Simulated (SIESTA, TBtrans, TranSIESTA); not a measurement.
# Transport through Ir(111) with the stacking steps -, first of a series, part 4 of 4

How does the conductance change along a series of junctions, the first being Ir(111) with the stacking steps -? The current runs along the third cell vector; the first and last atoms are layers of the leads.

SIESTA 5.4.2, TranSIESTA 5.4.2 and TBtrans 5.4.2; PBE, numerical atomic orbitals (DZP), PseudoDojo norm-conserving files converted to PSML; Green functions with half-infinite leads (the session's first sound run).

So far, conductance (G₀): step 4 (T(E) at 0 V, 14 atoms, case reversed stacking steps 1) 1.35; step 6 (16 atoms, case reversed stacking steps 2) 1.40; step 8 (15 atoms, case reversed stacking steps 3) 1.27; step 10 (17 atoms, case reversed stacking steps 4) 1.36; step 12 (19 atoms, case reversed stacking steps 5) 1.34.

## 14. Transmission at zero bias, 20 atoms, case reversed stacking steps 7

This step: PBE, numerical atomic orbitals (DZP), PseudoDojo norm-conserving files converted to PSML; open system by non-equilibrium Green functions (TBtrans 5.4.2).

Input file TBT.fdf:

```
TS.Voltage 0 eV
%block TBT.k
  18 0 0 0.0
  0 18 0 0.0
  0 0 1 0.0
%endblock TBT.k
%block TBT.Contour.line
  from -1.02 eV to 1.02 eV
  delta 0.04 eV
  method mid-rule
%endblock TBT.Contour.line
TBT.T.Bulk true
TBT.DOS.Gf true
TBT.T.Eig 0
TBT.Elecs.Eta 0.0001 eV
%include DEV.fdf
```

On the command line:

```bash
OMP_NUM_THREADS=1 mpirun -n 4 tbtrans TBT.fdf > s5.tbt0.out
```

Output:

```text
[set-up: chosen lines alone; mixer, timer, moment and ruler lines and repeats of a warning are left out throughout]
                           *  WELCOME TO TBtrans  *
reinit: Reading from file TBT.fdf
reinit: System Label: DEV
tbt: Number of transport k-points = 164
tbt: Electronic temperature (reference)             =  300.0000 K
tbt: No applied bias
tbt:           >> Electrodes <<
tbt: >> Left
tbt:   Chemical shift                               =    0.000000 eV
tbt:   Electronic temperature                       =  300.000000 K
[...]
tbt:   Electronic temperature                       =  300.000000 K
tbt:   Electrode self-energy imaginary Eta          =  0.1000E-03 eV
ts:              >> TBtrans contour <<
 Left principal cell is perfect!
 Right principal cell is perfect!
Region (14): [A]-device
  [ 4 -- 17 ]
  [ 1 -- 3 ]
  [ 4 -- 5 ]
  [ 18 -- 20 ]
  [ 16 -- 17 ]
Region (8): [TRI] device region
tbt: [memory] sum of electrode and sparse: 10.509 MB
tbt: Estimated file size of DEV.TBT.nc: 12.230 MB
[...]
Currents (ensure entire Fermi function window):
Left -> Right, V [V] / I [A]:  0.00000     V /  0.00000     A
Left -> Right, V [V] / P [W]:  0.00000     V /  0.00000     W
```

Run time: 68 s. Hardware: 4 MPI ranks of Arm Neoverse V1, shared host; peak memory 0.26 GiB.

One spin. Transmission against energy, zero at the Fermi level:

```
energy (eV)  transmission
     -1.000         0.877
     -0.920         0.930
     -0.880          1.01
     -0.800          1.03
     -0.760          1.16
     -0.720          1.10
     -0.640          1.13
     -0.600          1.13
     -0.520          1.16
     -0.440          1.13
     -0.360          1.13
     -0.320          1.13
     -0.240          1.15
     -0.160          1.17
     -0.120          1.14
     -0.040          1.31
      0.000          1.33
      0.040          1.35
      0.120          1.33
      0.160          1.39
      0.240          1.43
      0.320          1.43
      0.360          1.56
      0.440          1.63
      0.520          1.46
      0.600          1.46
      0.640          1.50
      0.720          1.35
      0.800          1.21
      0.880          1.09
      0.920         0.902
      1.000         0.728
```

The conductance is 1.33 G0, 1.8 % under that of the case reversed stacking steps 1. Per area that is a resistance of 6.3e-4 Ω µm², or 0.123 fΩ m² once the contact resistance of the lead's 1.650 channels (thermal mean) is taken off.

## 15. The junction at zero bias, 22 atoms, case reversed stacking steps 8

This step: PBE, numerical atomic orbitals (DZP), PseudoDojo norm-conserving files converted to PSML; open system by non-equilibrium Green functions (TranSIESTA 5.4.2).

System of this step: Ir(111) with the stacking steps - - - - - - - -. The cell holds 22 atoms: 22 Ir. Its edges and angles: a = 2.737 Å, b = 2.737 Å, c = 49.156 Å, α = 90.0°, β = 90.0°, γ = 60.0°. Regions: left electrode layer, 3 atoms (3 Ir); scattering region, 16 atoms (16 Ir); right electrode layer, 3 atoms (3 Ir). The structure's axis is c.

Changed here: reversed stacking steps 8.

Input file DEV.fdf:

```
SystemLabel DEV
NumberOfAtoms 22
NumberOfSpecies 1
%block ChemicalSpeciesLabel
  1 77 Ir
%endblock ChemicalSpeciesLabel
LatticeConstant 1.0 Ang
%block LatticeVectors
  2.736503 0.000000 0.000000
  1.368252 2.369881 0.000000
  0.000000 0.000000 49.155602
%endblock LatticeVectors
AtomicCoordinatesFormat Ang
%block AtomicCoordinatesAndAtomicSpecies
  0.000000 0.000000 1.117173 1
  1.368252 0.789960 3.351518 1
  2.736503 1.579921 5.585864 1
  0.000000 0.000000 7.820209 1
  1.368252 0.789960 10.054555 1
  2.736503 1.579921 12.288900 1
  1.368252 0.789960 14.523246 1
  0.000000 0.000000 16.757592 1
  2.736503 1.579921 18.991937 1
  1.368252 0.789960 21.226283 1
  0.000000 0.000000 23.460628 1
  2.736503 1.579921 25.694974 1
  1.368252 0.789960 27.929319 1
  0.000000 0.000000 30.163665 1
  1.368252 0.789960 32.398010 1
  2.736503 1.579921 34.632356 1
  0.000000 0.000000 36.866701 1
  1.368252 0.789960 39.101047 1
  2.736503 1.579921 41.335393 1
  0.000000 0.000000 43.569738 1
  1.368252 0.789960 45.804084 1
  2.736503 1.579921 48.038429 1
%endblock AtomicCoordinatesAndAtomicSpecies
XC.Functional GGA
XC.Authors PBE
PAO.BasisSize DZP
PAO.EnergyShift 0.01 Ry
PAO.SplitNorm 0.15
Mesh.Cutoff 300 Ry
ElectronicTemperature 300 K
Spin non-polarized
MaxSCFIterations 200
SCF.MustConverge true
SCF.DM.Tolerance 0.002
SCF.H.Tolerance 0.03 eV
TS.SCF.DM.Tolerance 0.0001
TS.SCF.H.Tolerance 2.205e-04 Ry
SCF.Mixer.Method Pulay
SCF.Mixer.Weight 0.05
SCF.Mixer.History 10
WriteMullikenPop 1
%block kgrid.MonkhorstPack
  10 0 0 0.0
  0 10 0 0.0
  0 0 2 0.0
%endblock kgrid.MonkhorstPack
%block TS.Elecs
  Left
  Right
%endblock TS.Elecs
%block TS.Elec.Left
  HS ELEC.TSHS
  DM-init bulk
  chemical-potential Left
  semi-inf-direction -A3
  electrode-position 1
  bulk true
  Eta 0.0001 eV
  Out-of-core true
  tbt.Out-of-core false
%endblock TS.Elec.Left
%block TS.Elec.Right
  HS ELEC.TSHS
  DM-init bulk
  chemical-potential Right
  semi-inf-direction +A3
  electrode-position end -1
  bulk true
  Eta 0.0001 eV
  Out-of-core true
  tbt.Out-of-core false
%endblock TS.Elec.Right
%block TS.ChemPots
  Left
  Right
%endblock TS.ChemPots
%block TS.ChemPot.Left
  mu V/2
  contour.eq
    begin
      C-Left
      T-Left
    end
%endblock TS.ChemPot.Left
%block TS.Contour.C-Left
  part circle
  from -120.0 eV + V/2 to -10 kT + V/2
  points 40
  method g-legendre
%endblock TS.Contour.C-Left
%block TS.Contour.T-Left
  part tail
  from prev to inf
  points 10
  method g-fermi
%endblock TS.Contour.T-Left
%block TS.ChemPot.Right
  mu -V/2
  contour.eq
    begin
      C-Right
      T-Right
    end
%endblock TS.ChemPot.Right
%block TS.Contour.C-Right
  part circle
  from -120.0 eV - V/2 to -10 kT - V/2
  points 40
  method g-legendre
%endblock TS.Contour.C-Right
%block TS.Contour.T-Right
  part tail
  from prev to inf
  points 10
  method g-fermi
%endblock TS.Contour.T-Right
TS.Elecs.Neglect.Principal true
TS.Contours.Eq.Pole 2.5 eV
%block TS.Contours.nEq
  neq
%endblock TS.Contours.nEq
%block TS.Contour.nEq.neq
  part line
  from -|V|/2 - 5 kT to |V|/2 + 5 kT
  delta 0.02 eV
  method mid-rule
%endblock TS.Contour.nEq.neq
Diag.ParallelOverK true
SaveElectrostaticPotential true
DM.UseSaveDM true
SolutionMethod transiesta
TS.Voltage 0 eV
TS.SCF.dQ.Converge false
TS.Contours.nEq.Eta 0.005 eV
```

On the command line:

```bash
OMP_NUM_THREADS=1 mpirun -n 4 siesta DEV.fdf > s6.scf0.out
```

Output:

```text
[...]
initatomlists: Number of atoms, orbitals, and projectors:     22   418   704
siesta: k-grid: Number of k-points = 116
ts: Voltage                                         =    0.0000 Volts
Attempting to read DM, EDM from TSDE file... Failed...
Attempting to read DM from file... Failed...
InitMesh: MESH = 30 x 30 x 540 = 486000
[...]
iscf     Eharris(eV)        E_KS(eV)     FreeEng(eV)     dDmax    Ef(eV) dHmax(eV)
[...]
ts-scf:   21   -75101.589551   -75101.592201   -75101.592201  0.000052 -2.560444  0.003559
[...]
ts-scf:   23   -75101.594201   -75101.593465   -75101.593465  0.000011 -2.560444  0.008480
ts-q:   271.507    50.506     0.495    50.506     0.495  0.231E-02
ts-scf:   24   -75101.590163   -75101.591831   -75101.591831  0.000029 -2.560444  0.002158
[...]
SCF Convergence by DM+H criterion
max |DM_out - DM_in|         :     0.0000289993
max |H_out - H_in|      (eV) :     0.0021579353
     Q(TS) - Q(dev)          :     0.0023148513
SCF cycle converged after 24 iterations
Total charge                  [Q]  :    374.00231
Excess charge                [dQ]  :  2.31485E-03
siesta:         Total =  -68913.774276
siesta:         Fermi =      -2.560444
Job completed
```

It took 6.8 min on 4 MPI ranks; peak memory 1.1 GiB.

The open region is not held to a fixed charge; it ends 0.0023 electron over neutrality, which is small.

## 16. Transmission at zero bias, 22 atoms, case reversed stacking steps 8

This step: PBE, numerical atomic orbitals (DZP), PseudoDojo norm-conserving files converted to PSML; open system by non-equilibrium Green functions (TBtrans 5.4.2).

TBT.fdf is that of step 14.

On the command line:

```bash
OMP_NUM_THREADS=1 mpirun -n 4 tbtrans TBT.fdf > s6.tbt0.out
```

Output:

```text
[set-up: chosen lines alone; mixer, timer, moment and ruler lines and repeats of a warning are left out throughout]
                           *  WELCOME TO TBtrans  *
reinit: Reading from file TBT.fdf
reinit: System Label: DEV
tbt: Number of transport k-points = 164
tbt: Electronic temperature (reference)             =  300.0000 K
tbt: No applied bias
tbt:           >> Electrodes <<
tbt: >> Left
tbt:   Chemical shift                               =    0.000000 eV
tbt:   Electronic temperature                       =  300.000000 K
[...]
tbt:   Electronic temperature                       =  300.000000 K
tbt:   Electrode self-energy imaginary Eta          =  0.1000E-03 eV
ts:              >> TBtrans contour <<
 Left principal cell is perfect!
 Right principal cell is perfect!
Region (16): [A]-device
  [ 4 -- 19 ]
  [ 1 -- 3 ]
  [ 4 -- 5 ]
  [ 20 -- 22 ]
  [ 18 -- 19 ]
Region (9): [TRI] device region
tbt: [memory] sum of electrode and sparse: 11.397 MB
tbt: Estimated file size of DEV.TBT.nc: 13.443 MB
[...]
Currents (ensure entire Fermi function window):
Left -> Right, V [V] / I [A]:  0.00000     V /  0.00000     A
Left -> Right, V [V] / P [W]:  0.00000     V /  0.00000     W
```

It took 71 s on 4 MPI ranks; peak memory 0.22 GiB.

One spin. The transmission by energy, zero at the Fermi level:

```
energy (eV)  transmission
     -1.000         0.940
     -0.960         0.967
     -0.880         0.970
     -0.840         0.997
     -0.800          1.01
     -0.720          1.10
     -0.680          1.11
     -0.640          1.12
     -0.560          1.14
     -0.520          1.13
     -0.440          1.09
     -0.400          1.12
     -0.360          1.16
     -0.320          1.20
     -0.280          1.14
     -0.240          1.13
     -0.200          1.12
     -0.120          1.12
     -0.080          1.25
     -0.040          1.27
      0.000          1.34
      0.040          1.35
      0.080          1.36
      0.120          1.37
      0.200          1.45
      0.240          1.45
      0.280          1.46
      0.360          1.50
      0.400          1.47
      0.440          1.54
      0.520          1.42
      0.560          1.49
      0.640          1.59
      0.680          1.51
      0.720          1.38
      0.800          1.17
      0.840          1.09
      0.880          1.00
      0.960         0.791
      1.000         0.706
```

The conductance is 1.32 G0, 2.6 % under that of the case reversed stacking steps 1. Per area that is a resistance of 6.4e-4 Ω µm², or 0.129 fΩ m² once the contact resistance of the lead's 1.650 channels (thermal mean) is taken off.

## 17. The series together

The runs compared:

```
                     case  conductance (G₀)
reversed stacking steps 1             1.352
reversed stacking steps 2             1.398
reversed stacking steps 3             1.270
reversed stacking steps 4             1.361
reversed stacking steps 5             1.338
reversed stacking steps 7             1.328
reversed stacking steps 8             1.317
```

The runs together. The transmission by energy, zero at the Fermi level:

```
energy (eV)  reversed stacking steps 1  reversed stacking steps 2  reversed stacking steps 3  reversed stacking steps 5  reversed stacking steps 7  reversed stacking steps 8
     -1.000                      0.991                       1.06                      0.970                      0.960                      0.877                      0.940
     -0.920                       1.05                       1.07                       1.00                       1.01                      0.930                      0.939
     -0.840                       1.08                       1.10                       1.08                       1.08                       1.03                      0.997
     -0.760                       1.15                       1.17                       1.18                       1.14                       1.16                       1.06
     -0.680                       1.18                       1.15                       1.19                       1.11                       1.08                       1.11
     -0.600                       1.17                       1.19                       1.30                       1.12                       1.13                       1.12
     -0.560                       1.20                       1.21                       1.36                       1.13                       1.17                       1.14
     -0.520                       1.15                       1.17                       1.21                       1.09                       1.16                       1.13
     -0.440                       1.15                       1.13                       1.17                       1.11                       1.13                       1.09
     -0.360                       1.16                       1.19                       1.19                       1.19                       1.13                       1.16
     -0.280                       1.13                       1.23                       1.16                       1.21                       1.14                       1.14
     -0.200                       1.14                       1.26                       1.13                       1.17                       1.15                       1.12
     -0.120                       1.17                       1.25                       1.10                       1.17                       1.14                       1.12
     -0.040                       1.32                       1.36                       1.24                       1.28                       1.31                       1.27
      0.000                       1.37                       1.41                       1.30                       1.36                       1.33                       1.34
      0.040                       1.38                       1.44                       1.29                       1.39                       1.35                       1.35
      0.120                       1.41                       1.47                       1.27                       1.38                       1.33                       1.37
      0.200                       1.42                       1.53                       1.36                       1.43                       1.41                       1.45
      0.280                       1.44                       1.53                       1.34                       1.49                       1.43                       1.46
      0.360                       1.53                       1.60                       1.44                       1.52                       1.56                       1.50
      0.440                       1.61                       1.63                       1.52                       1.55                       1.63                       1.54
      0.520                       1.48                       1.52                       1.46                       1.49                       1.46                       1.42
      0.600                       1.35                       1.49                       1.48                       1.43                       1.46                       1.51
      0.640                       1.48                       1.56                       1.53                       1.51                       1.50                       1.59
      0.680                       1.42                       1.46                       1.55                       1.48                       1.44                       1.51
      0.760                       1.30                       1.27                       1.33                       1.32                       1.33                       1.26
      0.840                       1.15                       1.15                       1.14                       1.21                       1.19                       1.09
      0.920                      0.899                      0.958                      0.897                      0.959                      0.902                      0.892
      1.000                      0.796                      0.844                      0.796                      0.740                      0.728                      0.706
```

## 18. The series

This step: conductance over a series of junctions (SIESTA post-processed).

The members are gathered to read the trend.

The conductance by reversed stacking steps:

```
reversed stacking steps  conductance (G0 = 2e²/h, a cell)
                   1.00                              1.35
                   2.00                              1.40
                   3.00                              1.27
                   4.00                              1.36
                   5.00                              1.34
                   7.00                              1.33
                   8.00                              1.32
```

## 19. Results

```json
{
 "conductance, reversed stacking steps 1": "1.35 G₀",
 "conductance, reversed stacking steps 8": "1.32 G₀"
}
```

What this shows: The conductance goes from 1.35 to 1.32 G0 as the reversed stacking steps goes from 1 to 8, not monotonically: its largest value, 1.40 G0, lies at 2 and its least, 1.27 G0, at 3. In the case reversed stacking steps 1 the junction passes 82 % of what the lead's channels allow. The geometry stands as built, unrelaxed. The transverse mesh and the energy step were not refined, so the conductance is not shown to be converged. TranSIESTA warns that the electrodes have fewer than the 20 k-points along the current that it recommends. Spin-orbit coupling is left out. Of the session's 25 records, 9 are not shown: repeated electrode runs and relaxations, cycles of the same form as earlier ones, some side tests of settings, or summaries that rest on unsound runs.

[Logs are printed without paths, hosts, clocks, repeated set-up lines and the standing remarks that a program may print on its own settings, such as how far it seeks lower states.]

[Hosts, paths, dates, database ids (printed as entryN), source tags and the programs' standing remarks are cut or masked in the printed files.]

[The hand estimate by Mott's formula is printed only where it lies within 25 % of the full integral.]
